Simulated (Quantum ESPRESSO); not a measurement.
## BaTiO3 (Pm-3m): zone-centre phonons

Aim: the zone-centre modes of BaTiO3 (Pm-3m).

Method: DFT LDA, scalar-relativistic, plane waves, PseudoDojo norm-conserving pseudopotentials, in Quantum ESPRESSO 7.5.

## Step 1: The starting structure

Symmetry: Pm-3m, No. 221, cubic system. The conventional cell has a = 4.006 Å, b = 4.006 Å, c = 4.006 Å, α = 90.00°, β = 90.00°, γ = 90.00°. Nearest to Ba lie 12 O at 2.83 Å. Ti has 6 O at 2.00 Å nearest. Nearest to O lie 2 Ti at 2.00 Å and 4 Ba at 2.83 Å. Farther neighbours and most contacts between anions are not listed.

Coordinates:

```cif
data_structure
_symmetry_space_group_name_H-M 'Pm-3m'
_symmetry_Int_Tables_number 221
_cell_length_a 4.0060
_cell_length_b 4.0060
_cell_length_c 4.0060
_cell_angle_alpha 90.000
_cell_angle_beta 90.000
_cell_angle_gamma 90.000
_cell_volume 64.29
loop_
_atom_site_label
_atom_site_type_symbol
_atom_site_symmetry_multiplicity
_atom_site_Wyckoff_symbol
_atom_site_fract_x
_atom_site_fract_y
_atom_site_fract_z
_atom_site_occupancy
Ba1 Ba 1 b 0.50000 0.50000 0.50000 1
Ti1 Ti 1 a 0.00000 0.00000 0.00000 1
O1 O 3 d 0.50000 0.00000 0.00000 1
```

## Step 2: A first look

A cheap run with smearing and empty bands tells whether the crystal has a gap, which decides between fixed occupations and smearing later on.

Input file probe.in:

```
&CONTROL
  calculation = 'scf'
  prefix      = 'x'
  outdir      = './tmp'
  pseudo_dir  = './pseudo'
  tprnfor     = .true.
  tstress     = .true.
  verbosity   = 'high'
/
&SYSTEM
  ibrav       = 0
  nat         = 5
  ntyp        = 3
  ecutwfc     = 92.0
  occupations = 'smearing'
  smearing    = 'gaussian'
  degauss     = 0.01
/
&ELECTRONS
  conv_thr         = 1.0d-07
  mixing_beta      = 0.7
  electron_maxstep = 100
/
ATOMIC_SPECIES
 Ba    137.3270  Ba.upf
 Ti     47.8670  Ti.upf
 O      15.9990  O.upf
CELL_PARAMETERS angstrom
     4.006000000    0.000000000    0.000000000
     0.000000000    4.006000000    0.000000000
     0.000000000    0.000000000    4.006000000
ATOMIC_POSITIONS crystal
 Ba     0.500000000   0.500000000   0.500000000
 Ti     0.000000000   0.000000000   0.000000000
 O      0.500000000   0.000000000   0.000000000
 O      0.000000000   0.500000000   0.000000000
 O      0.000000000   0.000000000   0.500000000
K_POINTS automatic
 4 4 4 0 0 0
```

Launch:

```console
$ OMP_NUM_THREADS=1 mpirun -n 4 pw.x -nk 4 -in probe.in > probe.out
```

Log:

```text
[banners, grids, parts of the stress and lines that vanish by symmetry left out]
Program PWSCF v.7.5
     Message from routine setup:
     using ibrav=0 with symmetry is DISCOURAGED, use correct ibrav instead
[...]
kinetic-energy cutoff     =      92.0000  Ry
     charge density cutoff     =     368.0000  Ry
     scf convergence threshold =      1.0E-07
[...]
Exchange-correlation= SLA  PW   NOGX NOGC
                           (   1   4   0   0   0   0   0)
[...]
48 Sym. Ops., with inversion, found
[...]
(     0          1          0      )
                  (     0          0          1      )
[...]
(  0.0000000  1.0000000  0.0000000 )
                  (  0.0000000  0.0000000  1.0000000 )
[...]
(     0         -1          0      )
                  (     0          0          1      )
[...]
( -1.0000000  0.0000000  0.0000000 )
                  (  0.0000000  1.0000000  0.0000000 )
[...]
number of k points=    10  Gaussian smearing, width (Ry)=  0.0100
[...]
End of self-consistent calculation
[...]
the Fermi energy is    10.9081 ev
!    total energy              =    -274.78993825 Ry
[...]
convergence has been achieved in  13 iterations
[...]
atom    1 type  1   force =     0.00000000    0.00000000    0.00000000
     atom    2 type  2   force =     0.00000000    0.00000000    0.00000000
     atom    3 type  3   force =     0.00000000    0.00000000    0.00000000
     atom    4 type  3   force =     0.00000000    0.00000000    0.00000000
     atom    5 type  3   force =     0.00000000    0.00000000    0.00000000
[...]
Total force =     0.000000     Total SCF correction =     0.000000
[...]
total   stress  (Ry/bohr**3)                   (kbar)     P=      -89.26
[...]
XML data file, charge density, pseudopotentials, collected wavefunctions

   JOB DONE.
```

Run time: 11 s. Hardware: 4 MPI ranks of Arm Neoverse V1, shared host.

This step gave:

```
volume per atom   : 12.86 Å³
pressure          : -8.926 GPa
gap on the k-mesh : 1.696 eV
```

A gap of 1.7 eV opens on this mesh, so the crystal is taken as an insulator; the start stands at -8.9 GPa.

## Step 3: Relaxation

The relaxation runs at a cutoff a fifth above that of the response, since stress converges more slowly with the basis than frequencies do. Forces and stress are brought to rest with tight thresholds.

Input file relax.in:

```
&CONTROL
  calculation   = 'vc-relax'
  prefix        = 'x'
  outdir        = './tmp'
  pseudo_dir    = './pseudo'
  tprnfor       = .true.
  tstress       = .true.
  forc_conv_thr = 2.0d-05
  etot_conv_thr = 1.0d-07
  nstep         = 40
/
&SYSTEM
  ibrav       = 0
  nat         = 5
  ntyp        = 3
  ecutwfc     = 110
  occupations = 'fixed'
  nbnd        = 22
/
&ELECTRONS
  conv_thr         = 1.0d-11
  mixing_beta      = 0.7
  electron_maxstep = 100
/
&IONS
/
&CELL
  press_conv_thr = 0.2
/
ATOMIC_SPECIES
 Ba    137.3270  Ba.upf
 Ti     47.8670  Ti.upf
 O      15.9990  O.upf
CELL_PARAMETERS angstrom
     4.006000000    0.000000000    0.000000000
     0.000000000    4.006000000    0.000000000
     0.000000000    0.000000000    4.006000000
ATOMIC_POSITIONS crystal
 Ba     0.500000000   0.500000000   0.500000000
 Ti     0.000000000   0.000000000   0.000000000
 O      0.500000000   0.000000000   0.000000000
 O      0.000000000   0.500000000   0.000000000
 O      0.000000000   0.000000000   0.500000000
K_POINTS automatic
 6 6 6 0 0 0
```

Launch:

```console
$ OMP_NUM_THREADS=1 mpirun -n 4 pw.x -nk 4 -in relax.in > relax.out
```

Log:

```text
[banners, grids, parts of the stress and lines that vanish by symmetry left out]
[banner, memory and clock lines left out]
Program PWSCF v.7.5

[...]
kinetic-energy cutoff     =     110.0000  Ry
     charge density cutoff     =     440.0000  Ry
     scf convergence threshold =      1.0E-11
[...]
energy convergence thresh.=      1.0E-07
     force convergence thresh. =      2.0E-05
     press convergence thresh. =      2.0E-01
     Exchange-correlation= SLA  PW   NOGX NOGC
                           (   1   4   0   0   0   0   0)
[...]
48 Sym. Ops., with inversion, found
[...]
number of k points=    20
[...]
End of self-consistent calculation
[...]
highest occupied, lowest unoccupied level (ev):     9.9832   11.6956
!    total energy              =    -274.79115282 Ry
[...]
convergence has been achieved in  28 iterations
[...]
atom    1 type  1   force =     0.00000000    0.00000000    0.00000000
     atom    2 type  2   force =     0.00000000    0.00000000    0.00000000
     atom    3 type  3   force =     0.00000000    0.00000000    0.00000000
     atom    4 type  3   force =     0.00000000    0.00000000    0.00000000
     atom    5 type  3   force =     0.00000000    0.00000000    0.00000000
     Total force =     0.000000     Total SCF correction =     0.000000
[...]
total   stress  (Ry/bohr**3)                   (kbar)     P=      -89.64
[...]
number of bfgs steps    =   0
[...]
CELL_PARAMETERS (angstrom)
[...]
ATOMIC_POSITIONS (crystal)
Ba               0.5000000000        0.5000000000        0.5000000000
Ti               0.0000000000        0.0000000000        0.0000000000
O                0.5000000000        0.0000000000        0.0000000000
O                0.0000000000        0.5000000000        0.0000000000
[...]
New effective cutoffs (rho, wfc):  453.21  113.42
[...]
End of self-consistent calculation
[...]
highest occupied, lowest unoccupied level (ev):    10.6539   12.4558
!    total energy              =    -274.79802722 Ry
[...]
convergence has been achieved in  10 iterations
[...]
atom    1 type  1   force =     0.00000000    0.00000000    0.00000000
     atom    2 type  2   force =     0.00000000    0.00000000    0.00000000
     atom    3 type  3   force =     0.00000000    0.00000000    0.00000000
     atom    4 type  3   force =     0.00000000    0.00000000    0.00000000
     atom    5 type  3   force =     0.00000000    0.00000000    0.00000000
     Total force =     0.000000     Total SCF correction =     0.000000
[...]
total   stress  (Ry/bohr**3)                   (kbar)     P=      -10.50
[...]
number of bfgs steps    =   1
[...]
CELL_PARAMETERS (angstrom)
[...]
ATOMIC_POSITIONS (crystal)
[...]
New effective cutoffs (rho, wfc):  455.01  113.87
[...]
End of self-consistent calculation
[...]
highest occupied, lowest unoccupied level (ev):    10.7427   12.5560
!    total energy              =    -274.79810714 Ry
[...]
convergence has been achieved in  13 iterations
[...]
atom    1 type  1   force =     0.00000000    0.00000000    0.00000000
     atom    2 type  2   force =     0.00000000    0.00000000    0.00000000
     atom    3 type  3   force =     0.00000000    0.00000000    0.00000000
     atom    4 type  3   force =     0.00000000    0.00000000    0.00000000
[...]
Total force =     0.000000     Total SCF correction =     0.000000
[...]
total   stress  (Ry/bohr**3)                   (kbar)     P=        1.01
[...]
number of bfgs steps    =   2
[...]
CELL_PARAMETERS (angstrom)
[...]
ATOMIC_POSITIONS (crystal)
[...]
New effective cutoffs (rho, wfc):  454.85  113.83
[...]
End of self-consistent calculation
[...]
highest occupied, lowest unoccupied level (ev):    10.7349   12.5473
!    total energy              =    -274.79810786 Ry
[...]
convergence has been achieved in  11 iterations
[...]
Total force =     0.000000     Total SCF correction =     0.000000
[...]
total   stress  (Ry/bohr**3)                   (kbar)     P=       -0.01
[...]
number of bfgs steps    =   3
[...]
small trust_radius: resetting bfgs history
[...]
CELL_PARAMETERS (angstrom)
[...]
ATOMIC_POSITIONS (crystal)
[...]
New effective cutoffs (rho, wfc):  454.85  113.83
[...]
End of self-consistent calculation
[...]
highest occupied, lowest unoccupied level (ev):    10.7350   12.5474
!    total energy              =    -274.79810786 Ry
[...]
convergence has been achieved in   4 iterations
[...]
atom    3 type  3   force =     0.00000000    0.00000000    0.00000000
     atom    4 type  3   force =     0.00000000    0.00000000    0.00000000
     atom    5 type  3   force =     0.00000000    0.00000000    0.00000000
     Total force =     0.000000     Total SCF correction =     0.000000
[...]
total   stress  (Ry/bohr**3)                   (kbar)     P=       -0.00
[...]
bfgs converged in   5 scf cycles and   4 bfgs steps
[...]
End of BFGS Geometry Optimization
     Final enthalpy           =    -274.7981078635 Ry
     File ./tmp/x.bfgs deleted, as requested
[...]
CELL_PARAMETERS (angstrom)
[...]
ATOMIC_POSITIONS (crystal)
[...]
O                0.0000000000        0.5000000000        0.0000000000
O                0.0000000000        0.0000000000        0.5000000000
[...]
Final scf calculation at the relaxed structure.
[...]
kinetic-energy cutoff     =     110.0000  Ry
     charge density cutoff     =     440.0000  Ry
     scf convergence threshold =      1.0E-13
[...]
press convergence thresh. =      2.0E-01
     Exchange-correlation= SLA  PW   NOGX NOGC
                           (   1   4   0   0   0   0   0)
[...]
48 Sym. Ops., with inversion, found
[...]
number of k points=    20
[...]
End of self-consistent calculation
[...]
highest occupied, lowest unoccupied level (ev):    10.7350   12.5474
!    total energy              =    -274.79810413 Ry
[...]
convergence has been achieved in  44 iterations
[...]
atom    1 type  1   force =     0.00000000    0.00000000    0.00000000
     atom    2 type  2   force =     0.00000000    0.00000000    0.00000000
     atom    3 type  3   force =     0.00000000    0.00000000    0.00000000
     atom    4 type  3   force =     0.00000000    0.00000000    0.00000000
     atom    5 type  3   force =     0.00000000    0.00000000    0.00000000
     Total force =     0.000000     Total SCF correction =     0.000000
[...]
total   stress  (Ry/bohr**3)                   (kbar)     P=       -0.00
[...]
XML data file, charge density, pseudopotentials, collected wavefunctions
```

It took 3.4 min on 4 MPI ranks.

Relaxation path:

| step | energy less that of the first step (eV) | largest force (eV/Å) | pressure (GPa) | volume (Å³) |
| --- | --- | --- | --- | --- |
| 1 | 0.0000 | 0.0000 | -8.96 | 64.29 |
| 2 | -0.0935 | 0.0000 | -1.05 | 61.39 |
| 3 | -0.0946 | 0.0000 | 0.10 | 61.03 |
| 4 | -0.0946 | 0.0000 | 0.00 | 61.06 |
| 5 | -0.0946 | 0.0000 | 0.00 | 61.06 |
| 6 | -0.0946 | 0.0000 | 0.00 | 61.06 |

| conventional cell, symmetrised | before | after | change |
| --- | --- | --- | --- |
| a (Å) | 4.006 | 3.938 | -1.7 % |
| b (Å) | 4.006 | 3.938 | -1.7 % |
| c (Å) | 4.006 | 3.938 | -1.7 % |
| volume (Å³/atom) | 12.86 | 12.21 | -5.0 % |

The relaxed structure:

```xyz
5
Lattice="3.9378 0.0000 0.0000 0.0000 3.9378 0.0000 0.0000 0.0000 3.9378" Properties=species:S:1:pos:R:3 pbc="T T T"
Ba    1.9689    1.9689    1.9689
Ti    0.0000    0.0000    0.0000
O     1.9689    0.0000    0.0000
O     0.0000    1.9689    0.0000
O     0.0000    0.0000    1.9689
```

The last row of the table of steps is pw.x's closing run on a basis chosen anew for the final cell, so its energy can jump.

Numbers from this step:

```yaml
volume_per_atom: 12.21 Å³
pressure: 0 GPa
gap_on_the_k_mesh: 1.812 eV
```

The volume changes by -5.0 % from the cell with which this run began.

## Step 4: Ground state

The response is built on this ground state, so it is converged far tighter than an energy would need. With a gap, occupations are fixed, which also allows the response to an electric field.

Input file scf.in:

```
&CONTROL
  calculation = 'scf'
  prefix      = 'x'
  outdir      = './tmp'
  pseudo_dir  = './pseudo'
  tprnfor     = .true.
  tstress     = .true.
/
&SYSTEM
  ibrav       = 0
  nat         = 5
  ntyp        = 3
  ecutwfc     = 92.0
  occupations = 'fixed'
  nbnd        = 22
/
&ELECTRONS
  conv_thr         = 1.0d-12
  mixing_beta      = 0.7
  electron_maxstep = 100
/
ATOMIC_SPECIES
 Ba    137.3270  Ba.upf
 Ti     47.8670  Ti.upf
 O      15.9990  O.upf
CELL_PARAMETERS angstrom
     3.937824823    0.000000000    0.000000000
     0.000000000    3.937824823    0.000000000
     0.000000000    0.000000000    3.937824823
ATOMIC_POSITIONS crystal
 Ba     0.500000000   0.500000000   0.500000000
 Ti     0.000000000   0.000000000   0.000000000
 O      0.500000000   0.000000000   0.000000000
 O      0.000000000   0.500000000   0.000000000
 O      0.000000000   0.000000000   0.500000000
K_POINTS automatic
 8 8 8 0 0 0
```

Launch:

```console
$ OMP_NUM_THREADS=1 mpirun -n 4 pw.x -nk 4 -in scf.in > scf.out
```

Log:

```text
[banners, grids, parts of the stress and lines that vanish by symmetry left out]
[banner, memory and clock lines left out]
Program PWSCF v.7.5

[...]
kinetic-energy cutoff     =      92.0000  Ry
     charge density cutoff     =     368.0000  Ry
     scf convergence threshold =      1.0E-12
[...]
Exchange-correlation= SLA  PW   NOGX NOGC
                           (   1   4   0   0   0   0   0)
[...]
48 Sym. Ops., with inversion, found
[...]
number of k points=    35
[...]
c_bands:  1 eigenvalues not converged
[...]
End of self-consistent calculation
[...]
highest occupied, lowest unoccupied level (ev):    10.7348   12.5482
!    total energy              =    -274.79811792 Ry
[...]
convergence has been achieved in  27 iterations
[...]
atom    1 type  1   force =     0.00000000    0.00000000    0.00000000
     atom    2 type  2   force =     0.00000000    0.00000000    0.00000000
     atom    3 type  3   force =     0.00000000    0.00000000    0.00000000
     atom    4 type  3   force =     0.00000000    0.00000000    0.00000000
     atom    5 type  3   force =     0.00000000    0.00000000    0.00000000
     Total force =     0.000000     Total SCF correction =     0.000000
[...]
total   stress  (Ry/bohr**3)                   (kbar)     P=       -0.03
[...]
XML data file, charge density, pseudopotentials, collected wavefunctions
```

Wall time 56 s (4 MPI ranks); 3.8 min of CPU time.

This step gave:

```yaml
pressure: -0.003000 GPa
gap_on_the_k_mesh: 1.813 eV
```

The cell stands at -0.0030 GPa, close enough for phonons.

(Continued in part 2 of 3.)

[Host names and launcher messages were left out of these logs when they were recorded.]

[Logs are printed without paths, hosts, clocks, repeated set-up lines and the standing remarks that a program may print on its own settings, such as how far it seeks lower states.]

[Hosts, paths, dates, database ids (printed as entryN), source tags and the programs' standing remarks are cut or masked in the printed files.]
